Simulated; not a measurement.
# H6PbCI3N (CH3NH3PbI3): converging the G0W0 gap

Wanted: a G0W0 gap for H6PbCI3N (CH3NH3PbI3) that is converged in bands and cutoff, or an estimate of the limit.

Program: an electronic-structure code. Level of theory: G0W0 on PBEsol, plane waves, PAW. Results are calculated unless marked as measured.

The structure was built from a prototype and need not be the compound's stable phase.

### 1. Set-up

The cell holds 12 atoms: 1 C, 1 N, 6 H, 1 Pb and 3 I. Cell: a = 6.201 Å, b = 6.271 Å, c = 6.109 Å, α = 90.1°, β = 89.9°, γ = 89.6°.

Structure file:

```cif
data_structure
_symmetry_space_group_name_H-M 'P1'
_symmetry_Int_Tables_number 1
_cell_length_a 6.1090
_cell_length_b 6.2012
_cell_length_c 6.2710
_cell_angle_alpha 90.395
_cell_angle_beta 90.053
_cell_angle_gamma 90.060
_cell_volume 237.56
loop_
_atom_site_label
_atom_site_type_symbol
_atom_site_symmetry_multiplicity
_atom_site_Wyckoff_symbol
_atom_site_fract_x
_atom_site_fract_y
_atom_site_fract_z
_atom_site_occupancy
C1 C 1 a 0.00030 0.91121 0.04233 1
N1 N 1 a 0.99973 0.12635 0.94205 1
H1 H 1 a 0.00163 0.93240 0.21639 1
H2 H 1 a 0.13822 0.21622 0.98485 1
H3 H 1 a 0.14749 0.82341 0.99093 1
H4 H 1 a 0.99875 0.11895 0.77623 1
H5 H 1 a 0.85223 0.82335 0.99275 1
H6 H 1 a 0.86181 0.21601 0.98611 1
Pb1 Pb 1 a 0.50007 0.48848 0.51389 1
I1 I 1 a 0.00003 0.42224 0.45704 1
I2 I 1 a 0.49985 0.43835 0.01595 1
I3 I 1 a 0.50018 0.97355 0.58223 1
```

The structure was relaxed with PBEsol-D3(BJ). The runs that relaxed it are not among those shown. Spin-orbit coupling is left out unless a step names it. The default PAW set here is soft_2. Its files were made with PBE.

### 2. 202 empty bands, screening to 52 eV

Now the one-shot GW correction: screening in the RPA, then the self-energy of the levels asked for.

input.yaml

```yaml
crystal:
  lattice:
    - [6.2011612532, 0.0214916833, 0.0032272617]
    - [0.0214916833, 6.2709941061, -0.0028709233]
    - [0.0032272617, -0.0028709233, 6.1090437724]
  atoms:
    - { symbol: C, position: [0.9112110935, 0.9576718953, 0.9996988103] }
    - { symbol: "N", position: [0.126346717, 0.0579547956, 0.0002658709] }
    - { symbol: H, position: [0.9323985377, 0.783606171, 0.9983685453] }
    - { symbol: H, position: [0.2162203099, 1.015149571, 0.8617758637] }
    - { symbol: H, position: [0.823409493, 0.0090650962, 0.8525145161] }
    - { symbol: H, position: [0.118950993, 0.2237687831, 0.0012519658] }
    - { symbol: H, position: [0.8233506839, 0.0072511031, 0.1477688963] }
    - { symbol: H, position: [0.2160093061, 1.0138886177, 0.1381943464] }
    - { symbol: Pb, position: [0.4884799531, 0.4861077303, 0.4999309968] }
    - { symbol: I, position: [0.4222418864, 0.5429610874, -2.66964e-05] }
    - { symbol: I, position: [0.4383537462, -0.0159519279, 0.5001482389] }
    - { symbol: I, position: [-0.0264469183, 0.4177691413, 0.4998244199] }
kpoints:
  mp_grid: { grid: [4, 4, 4] }
hamiltonian:
  xc: pbesol
scf:
  occupations: { method: fixed }
gw:
  n_empty_bands: 202
  ecut_chi: 52
  qp_bands: [v4, c4]
  qp_kpoints: band_edges
  screening: { model: contour_deformation }
```

Launch:

```sh
dft run input.yaml --threads 3 --pin off --max-ram 92160MiB --backend cuda --events-out ev --progress --plain --runs-dir out --devices 1 --max-vram 13GiB  # rebuilt from the run's record
```

Numbers of over 12 decimals in the logs are rounded to 6 here.

What it wrote:

```text
GPUs: using 1 of 1 available (devices: 1).
Engine: dft, x86_64-unknown-linux-gnu
Pseudopotentials: kind: paw
Pseudopotential: C, paw, valence charge 4, recommended cutoff 420 eV (normal), C.paw
Pseudopotential: N, paw, valence charge 5, recommended cutoff 420 eV (normal), N.paw
Pseudopotential: H, paw, valence charge 1, recommended cutoff 420 eV (normal), H.paw
Pseudopotential: Pb, paw, valence charge 14, recommended cutoff 420 eV (normal), Pb.paw
Pseudopotential: I, paw, valence charge 17, recommended cutoff 420 eV (normal), I.paw
Functional definition: PBEsol
  exchange = pbesol_x
  correlation = pbesol_c
device memory: the entry about to start is reckoned to put 3.8 GiB on a device that reports 45.2 GiB free (of which the cap on the GPU budget leaves the run 13.0 GiB)
GPU FFT provider: cuFFT
GPU libraries: cuBLAS 13.8.2, cuFFT 12.4.0, cuSOLVER 12.3.4
Crystal: 12 atoms, lattice volume = 237.562 Å³
Basis set: ecut = 420 eV, 4641 PW (Γ)
Bands: 52, of which v1, the nominal top of the filled ones, is band 40 counted from 1 (39 counted from 0)
Symmetry: 1 space group operations
Space group: P1 (ITA 1), of the structure as read, at distance tolerance 6.2e-5 Å
k-points: 36 of 64 (time reversal used)
Non-local potential: C, projectors of the file, l = 0: 2, l = 1: 2, l = 2: 1
Non-local potential: N, projectors of the file, l = 0: 2, l = 1: 2, l = 2: 1
Non-local potential: H, projectors of the file, l = 0: 2, l = 1: 1
Non-local potential: Pb, projectors of the file, l = 0: 2, l = 1: 2, l = 2: 2, l = 3: 2
Non-local potential: I, projectors of the file, l = 0: 2, l = 1: 2, l = 2: 2, l = 3: 2
PAW form: soft (Blöchl's): semilocal exchange-correlation on the pseudo side does not see the compensation charge
PAW frozen core: C, regenerated for the run's functional, and the local potential with it (the file was generated under x = pbe(κ = 0.804, μ = 0.219515), c = pbe(β = 0.066725))
PAW frozen core: N, regenerated for the run's functional, and the local potential with it (the file was generated under x = pbe(κ = 0.804, μ = 0.219515), c = pbe(β = 0.066725))
PAW frozen core: Pb, regenerated for the run's functional, and the local potential with it (the file was generated under x = pbe(κ = 0.804, μ = 0.219515), c = pbe(β = 0.066725))
PAW frozen core: I, regenerated for the run's functional, and the local potential with it (the file was generated under x = pbe(κ = 0.804, μ = 0.219515), c = pbe(β = 0.066725))
PAW one-centre angular grid: C, 110 points (default); XC on 64 Gauss nodes
PAW one-centre angular grid: N, 110 points (default); XC on 64 Gauss nodes
PAW one-centre angular grid: H, 110 points (default); XC on 64 Gauss nodes
PAW one-centre angular grid: Pb, 590 points (default); XC on 64 Gauss nodes
PAW one-centre angular grid: I, 590 points (default); XC on 64 Gauss nodes
Initial density: superposition of atomic densities (neutral atoms: chi_scale 0, normalization atom), corrected by the library's trained network
Initial wavefunctions: pseudopotential atomic-orbital guess
GPU buffer pool allocated for 91125 grid points (all kernels)
GPU transforms: local potential and band sums: pruned to the plane-wave sphere, on 45×45×45
Functional: x = pbesol(κ = 0.804, μ = 0.123457), c = pbesol(β = 0.046)
SCF iter   1: F=—  HF=-34775.616444 eV  |F-HF|=—  |Δ(HF+E_count)|=         —  Δρ=3.28e-3  dr2=2.00e-2  ethr=1.77e-3  ⟨swp⟩=5.5  Hψ=6676  notcnv=0  defer=339
preconditioner: auto → Resta (q_TF=auto, 2.276 Å⁻¹)  ε∞=2.5  [insulator: Δε(μ)=1.676 eV  Ē_g=13.475 eV  n_scr=48 (ndim 8)  ℏωp=16.7 eV  f_vac=0.145  ε∞_Penn≈2.5]
SCF iter   2: F=—  HF=-34775.611541 eV  |F-HF|=—  |Δ(HF+E_count)|=   4.90e-3  Δρ=1.67e-3  dr2=5.11e-3  ethr=2.51e-5  ⟨swp⟩=3.2  Hψ=3297  notcnv=0  defer=360
SCF iter   3: F=—  HF=-34775.611686 eV  |F-HF|=—  |Δ(HF+E_count)|=   1.45e-4  Δρ=5.46e-4  dr2=6.78e-4  ethr=6.39e-6  ⟨swp⟩=2.2  Hψ=3158  notcnv=0  defer=360
SCF iter   4: F=—  HF=-34775.611573 eV  |F-HF|=—  |Δ(HF+E_count)|=   1.14e-4  Δρ=1.62e-4  dr2=6.37e-5  ethr=8.47e-7  ⟨swp⟩=2.8  Hψ=3621  notcnv=0  defer=360
SCF iter   5: F=—  HF=-34775.611635 eV  |F-HF|=—  |Δ(HF+E_count)|=   6.27e-5  Δρ=7.33e-5  dr2=1.24e-5  ethr=7.97e-8  ⟨swp⟩=2.0  Hψ=3108  notcnv=0  defer=358
SCF iter   6: F=—  HF=-34775.611635 eV  |F-HF|=—  |Δ(HF+E_count)|=   4.24e-7  Δρ=2.25e-5  dr2=1.35e-6  ethr=1.55e-8  ⟨swp⟩=2.0  Hψ=3103  notcnv=0  defer=358
SCF iter   7: F=-34775.611637 eV  HF=-34775.611637 eV  |F-HF|=1.70e-7  |Δ(HF+E_count)|=   2.17e-6  Δρ=5.03e-6  dr2=8.87e-8  ethr=1.25e-10  ⟨swp⟩=16.4  Hψ=12594  notcnv=0
SCF 1 converged in 7 iterations: F = -34775.611637 eV  dr2 = 8.87e-8
  greatest PAW one-centre occupation: 0.999 electrons in one spin orbital (limit 2), on the I atom at site 9 (counted from 0), in its partial waves of l = 2
device memory: the entry about to start is reckoned to put 4.7 GiB (of the 4.8 GiB reckoned in all, the device holds 0.2 GiB already) on a device that reports 41.8 GiB free (of which the cap on the GPU budget leaves the run 12.9 GiB)
NSCF: frozen V_eff on 36 k-points
the band table was solved once the SCF had ended and its energy, with any forces and stress, was formed, with the checks that follow a solve (8865 applications of the Hamiltonian). They found nothing against the state; the energy, forces and stress were not computed again (output.eigenvalues in the input reference)
device memory: the entry about to start is reckoned to put 5.4 GiB on a device that reports 41.9 GiB free (of which the cap on the GPU budget leaves the run 13.0 GiB)
NSCF: frozen V_eff on 36 k-points
G₀W₀ screening: q 1/36
[... further progress lines ...]
SCF converged after 7 iterations
Free energy (F): -34775.611637 eV
Harris-Foulkes:  -34775.611637 eV  (|F-HF|=1.70e-7)
Internal energy: -34775.611637 eV  (E = F + TS)
E sigma→0 (E₀):  -34775.611637 eV
Fermi energy:    3.751363 eV
--- Per-component energies (eV) ---
  E_band       = -1438.276853
  E_kinetic    = 1159.565246
  E_local      = -8978.451352  (includes V_loc(G=0)·N_el)
  E_nonlocal   = 169.062787
  E_hartree    = 4272.837444
  E_xc         = -759.150702
  E_vxc        = -719.810681  (∫ρ·V_xc dr)
  E_paw        = -24685.476124  (= ΣΔE_a)
  E_vpaw       = -1614.314121  (= ΣTr[D̂ρ^β])
  E_aug_tail   = -0.007359  (compensation charges beyond the density's cutoff)
  E_ewald      = -5955.339319
  E_core_change = 1.347742  (= ΣΔE_core)
  E_smearing   = -0.000000  (= −TS)
  E_closure    = 0.000000  (closes the sum)
  Σ components = -34775.611637   (vs F -34775.611637, Δ=0.00e0)
--- Band table (eV; the first three rows and the last of 36) ---
  k-point 0: bands = [... 36 lower, 2.4573, 2.5053, 2.6699, 2.7551, 7.2965, 8.1068, 8.1142, 8.5093, ... 8 higher]
  k-point 1: bands = [... 36 lower, 2.4295, 2.5237, 2.6787, 2.7912, 7.5712, 7.7990, 8.1002, 8.7388, ... 8 higher]
  k-point 2: bands = [... 36 lower, 2.4987, 2.6145, 2.6898, 3.1373, 6.3427, 8.0033, 8.6810, 8.8452, ... 8 higher]
  k-point 35: bands = [... 36 lower, 2.7827, 3.0317, 3.0540, 3.7514, 5.4207, 5.5014, 5.7796, 8.1381, ... 8 higher]
--- G₀W₀: contour deformation, 6 samples at zero and on the imaginary axis and 2 off it, 64 q-points, 202 empty bands' worth ---
  eigenvalues of the whole cell's RPA ε∞ on this k-mesh (on a slab, of 1 + 4πα/V) = 6.5797, 6.5823, 6.8601; static W/v taken at q = 0 is 0.149872
  gw.qp_kpoints: band_edges: 21 of 36 stored k-points solved, in 1 pass; an edge of the gap read off the rows below is read off those points alone
    valence top: of the k-points left out ik 12 came nearest to being solved in a further pass, in band 40 (counted from 1, as in the quasiparticle table): it holds the edge there only if its correction is more favourable than any solved in that band by at least 0.512 eV; those differ by 0.507 eV
    conduction bottom: of the k-points left out ik 16 came nearest to being solved in a further pass, in band 41 (counted from 1, as in the quasiparticle table): it holds the edge there only if its correction is more favourable than any solved in that band by at least 0.465 eV; those differ by 0.181 eV
    ik  band        ε_KS         Σx   Σc(E_QP)       V_xc       Z   E_QP_lin       E_QP  E_QP is
     0    37      2.4573   -17.0234     2.4682   -14.0189  0.7434     1.9121     1.9210  root
     0    38      2.5053   -16.9838     2.4296   -14.0388  0.7426     1.9817     1.9900  root
     0    39      2.6699   -17.0092     2.4732   -14.0038  0.7410     2.1287     2.1377  root
     0    40      2.7551   -17.0122     2.4561   -14.0345  0.7403     2.2248     2.2336  root
     0    41      7.2965    -4.7306    -3.3867    -8.6789  0.8051     7.8647     7.8581  root
     0    42      8.1068    -6.2850    -3.5442   -10.3920  0.7657     8.6791     8.6697  root
     0    43      8.1142    -6.2664    -3.5593   -10.4210  0.7690     8.7198     8.7094  root
     0    44      8.5093    -4.2710    -3.4304    -8.1797  0.7918     8.9923     8.9876  root
     2    37      2.4987   -17.2368     2.4810   -14.2293  0.7458     1.9639     1.9722  root
     2    38      2.6145   -16.7978     2.4643   -13.7625  0.7438     2.0332     2.0435  root
     2    39      2.6898   -16.9555     2.4740   -13.9458  0.7391     2.1447     2.1542  root
     2    40      3.1373   -17.4106     1.6554   -15.5664  0.7617     2.9477     2.9485  root
     2    41      6.3427    -9.1840    -3.0985   -13.0162  0.7725     7.0903     7.0763  root
     2    42      8.0033    -7.3179    -3.5805   -11.5303  0.7563     8.6482     8.6353  root
     2    43      8.6810    -4.2781    -3.4600    -8.2716  0.7964     9.2215     9.2144  root
     2    44      8.8452    -4.8086    -3.5298    -8.9537  0.7934     9.4698     9.4604  root
     7    37      2.2253   -16.6370     2.4704   -13.6287  0.7348     1.6768     1.6875  root
     7    38      2.5927   -17.1127     2.4503   -14.1417  0.7440     2.0638     2.0721  root
     7    39      2.6783   -16.9259     2.4738   -13.9071  0.7408     2.1238     2.1333  root
     7    40      3.1076   -17.1603     1.7623   -15.1301  0.7607     2.8380     2.8397  root
     7    41      5.9822    -9.0437    -3.0168   -12.7505  0.7740     6.6841     6.6722  root
     7    42      8.0066    -4.9390    -3.4796    -9.0486  0.7945     8.6458     8.6365  root
     7    43      8.4272    -7.4541    -3.6877   -11.8047  0.7526     9.1021     9.0901  root
     7    44      8.8035    -6.2728    -3.6913   -10.7287  0.7786     9.5868     9.5681  root
[...]
35    37      2.7827   -17.3102     2.3539   -14.4566  0.7515     2.2761     2.2830  root
    35    38      3.0317   -17.2579     2.3772   -14.3667  0.7483     2.5103     2.5178  root
    35    39      3.0540   -17.3145     2.3447   -14.4824  0.7485     2.5599     2.5666  root
    35    40      3.7514   -16.6826     0.9734   -15.6951  0.7738     3.7372     3.7372  root
    35    41      5.4207    -8.8242    -2.8600   -12.3172  0.7818     6.0619     6.0537  root
    35    42      5.5014    -8.5868    -2.9198   -12.1589  0.7832     6.1624     6.1537  root
    35    43      5.7796    -8.9756    -2.8813   -12.5051  0.7806     6.4368     6.4278  root
    35    44      8.1381    -4.6060    -3.5092    -8.7559  0.7993     8.7878     8.7788  root
```

Run time: 98 s. Hardware: 1 × NVIDIA H100 80GB HBM3 (shared by 6 runs) with 3 threads of AMD EPYC 7R13 (Zen 3), shared host; peak memory 2.1 GiB; 2.8 min of CPU time.

This step gave:

* bands summed: 242
* RPA ε∞ on this mesh (eigenvalues): 6.580, 6.582, 6.860
* plane waves in the screening matrix: 203
* q-points in the mesh: 64
* G0W0 gap on the mesh: 2.317 eV
* k of the valence top: -0.5, -0.5, -0.5
* k of the conduction bottom: -0.5, -0.5, -0.5
* starting gap on the mesh: 1.669 eV
* Z at the valence top: 0.7738
* Z at the conduction bottom: 0.7818
* least direct G0W0 gap on the computed points: 2.317 eV

The gap on the mesh goes from 1.67 eV to 2.32 eV, a correction of +0.65 eV. Between the two edge states, bare exchange in place of the xc potential would open the gap by 4.48 eV, and correlation takes back 3.83 eV.

### 3. 799 empty bands, screening to 130 eV

Bands and screening cutoff are moved together, since each hides the error of the other.

Changes to input.yaml since step 2:

```diff
@@ -25,4 +25,4 @@
 gw:
-  n_empty_bands: 202
-  ecut_chi: 52
+  n_empty_bands: 799
+  ecut_chi: 130.0
   qp_bands: [v4, c4]
```

What it wrote:

```text
GPUs: using 1 of 1 available (devices: 1).
[...]
GPU FFT provider: cuFFT
GPU libraries: cuBLAS 13.8.2, cuFFT 12.4.0, cuSOLVER 12.3.4
Crystal: 12 atoms, lattice volume = 237.562 Å³
Basis set: ecut = 420 eV, 4641 PW (Γ)
Bands: 52, of which v1, the nominal top of the filled ones, is band 40 counted from 1 (39 counted from 0)
Symmetry: 1 space group operations
[...]
k-points: 36 of 64 (time reversal used)
[...]
GPU buffer pool allocated for 91125 grid points (all kernels)
[...]
SCF iter   1: F=—  HF=-34775.616444 eV  |F-HF|=—  |Δ(HF+E_count)|=         —  Δρ=3.28e-3  dr2=2.00e-2  ethr=1.77e-3  ⟨swp⟩=5.5  Hψ=6676  notcnv=0  defer=339
[...]
SCF iter   7: F=-34775.611637 eV  HF=-34775.611637 eV  |F-HF|=1.70e-7  |Δ(HF+E_count)|=   2.17e-6  Δρ=5.03e-6  dr2=8.87e-8  ethr=1.25e-10  ⟨swp⟩=16.4  Hψ=12594  notcnv=0
SCF 1 converged in 7 iterations: F = -34775.611637 eV  dr2 = 8.87e-8
[...]
NSCF: frozen V_eff on 36 k-points
[...]
G₀W₀ screening: q 1/36
[... further progress lines ...]
SCF converged after 7 iterations
Free energy (F): -34775.611637 eV
[...]
Internal energy: -34775.611637 eV  (E = F + TS)
E sigma→0 (E₀):  -34775.611637 eV
Fermi energy:    3.751363 eV
[...]
--- Band table (eV; the first three rows and the last of 36) ---
  k-point 0: bands = [... 36 lower, 2.4573, 2.5053, 2.6699, 2.7551, 7.2965, 8.1068, 8.1142, 8.5093, ... 8 higher]
  k-point 1: bands = [... 36 lower, 2.4295, 2.5237, 2.6787, 2.7912, 7.5712, 7.7990, 8.1002, 8.7388, ... 8 higher]
  k-point 2: bands = [... 36 lower, 2.4987, 2.6145, 2.6898, 3.1373, 6.3427, 8.0033, 8.6810, 8.8452, ... 8 higher]
  k-point 35: bands = [... 36 lower, 2.7827, 3.0317, 3.0540, 3.7514, 5.4207, 5.5014, 5.7796, 8.1381, ... 8 higher]
[...]
0    37      2.4573   -17.0234     2.0554   -14.0189  0.7387     1.4768     1.5082  root
     0    38      2.5053   -16.9838     2.0166   -14.0388  0.7379     1.5469     1.5769  root
     0    39      2.6699   -17.0092     2.0585   -14.0038  0.7363     1.6911     1.7229  root
     0    40      2.7551   -17.0122     2.0415   -14.0345  0.7355     1.7872     1.8190  root
     0    41      7.2965    -4.7306    -3.5676    -8.6789  0.8029     7.6801     7.6772  root
     0    42      8.1068    -6.2850    -3.8227   -10.3920  0.7631     8.3929     8.3911  root
     0    43      8.1142    -6.2664    -3.8320   -10.4210  0.7664     8.4393     8.4367  root
     0    44      8.5093    -4.2710    -3.6183    -8.1797  0.7915     8.8017     8.7997  root
[...]
35    41      5.4207    -8.8242    -3.2194   -12.3172  0.7795     5.6957     5.6944  root
    35    42      5.5014    -8.5868    -3.2715   -12.1589  0.7810     5.8037     5.8021  root
    35    43      5.7796    -8.9756    -3.2510   -12.5051  0.7780     6.0596     6.0581  root
    35    44      8.1381    -4.6060    -3.6858    -8.7559  0.7970     8.6067     8.6022  root
```

It took 6 min on 1 × NVIDIA H100 80GB HBM3 (shared by 6 runs) with 3 threads; peak memory 7.5 GiB; 9.7 min of CPU time.

Numbers from this step:

```yaml
bands_summed: 839
rpa_eps_infinity_on_this_mesh_eigenvalues: 6.554, 6.558, 6.834
plane_waves_in_the_screening_matrix: 783
q_points_in_the_mesh: 64
g0w0_gap_on_the_mesh: 2.483 eV
k_of_the_valence_top: -0.5, -0.5, -0.5
k_of_the_conduction_bottom: -0.5, -0.5, -0.5
starting_gap_on_the_mesh: 1.669 eV
z_at_the_valence_top: 0.7686
z_at_the_conduction_bottom: 0.7795
least_direct_g0w0_gap_on_the_computed_points: 2.483 eV
```

Against the run with 4×4×4 mesh, 202 empty bands, screening to 52 eV, the gap moves by +0.17 eV.

### 4. Convergence and cost

Times are wall times on 1 × NVIDIA H100 80GB HBM3 (shared by 6 runs) with 3 threads of AMD EPYC 7R13 (Zen 3), shared host, good to a factor of about two.

```
 mesh        files            frequency  bands summed  cutoff (eV)  start (eV)  G0W0 (eV)   time  host memory (GiB)
4×4×4  default PAW  contour deformation           242           52       1.669      2.317   98 s                2.1
4×4×4  default PAW  contour deformation           839          130       1.669      2.483  6 min                7.5
```

How the two edges are built up, in eV (the quasiparticle level is the starting level plus Σx plus Σc less Vxc):

```
      run               edge  start      Σx     Σc     Vxc     Z    QP
242 bands        valence top   3.75  -16.68   0.97  -15.70  0.77  3.74
242 bands  conduction bottom   5.42   -8.82  -2.86  -12.32  0.78  6.05
839 bands        valence top   3.75  -16.68   0.45  -15.70  0.77  3.21
839 bands  conduction bottom   5.42   -8.82  -3.22  -12.32  0.78  5.69
```

### 5. Results

```yaml
242_bands_52_ev: 2.317 eV
839_bands_130_ev: 2.483 eV
estimated_limit_in_bands_and_cutoff: 2.55 eV
mesh_and_start: 4×4×4, PBEsol
```

What this shows: A line in one over the bands through the two rungs gives 2.55 eV, +0.07 eV from the top rung; with two points alone it is an unchecked estimate. The rungs stand 0.23 eV (242 bands) and 0.07 eV (839 bands) from it. From 242 to 839 bands the gap moves by +0.17 eV while the time grows 3.6-fold. Σc changes by −0.53 eV at the valence top and −0.36 eV at the conduction bottom, so the levels themselves move more than the gap between them. Where an edge is built on 6p states of lead, bismuth or thallium, scalar-relativistic gaps usually stand too wide, by a few tenths to over one eV. The many-body steps are scalar-relativistic: spin-orbit coupling is not in them.

[Paths, hosts, dates, memory and timing lines, banners, echoed tables and standing remarks are left out of the program output.]

[Logs are printed without paths, hosts, clocks, repeated set-up lines and the standing remarks that a program may print on its own settings, such as how far it seeks lower states.]

[Runs of the session that timed out or met a known fault of the program may be left out.]

[Cells called generated may have been cut or substituted from an entry of the Crystallography Open Database or the Materials Project.]

[Hosts, paths, dates, database ids (printed as entryN), source tags and the programs' standing remarks are cut or masked in the printed files.]
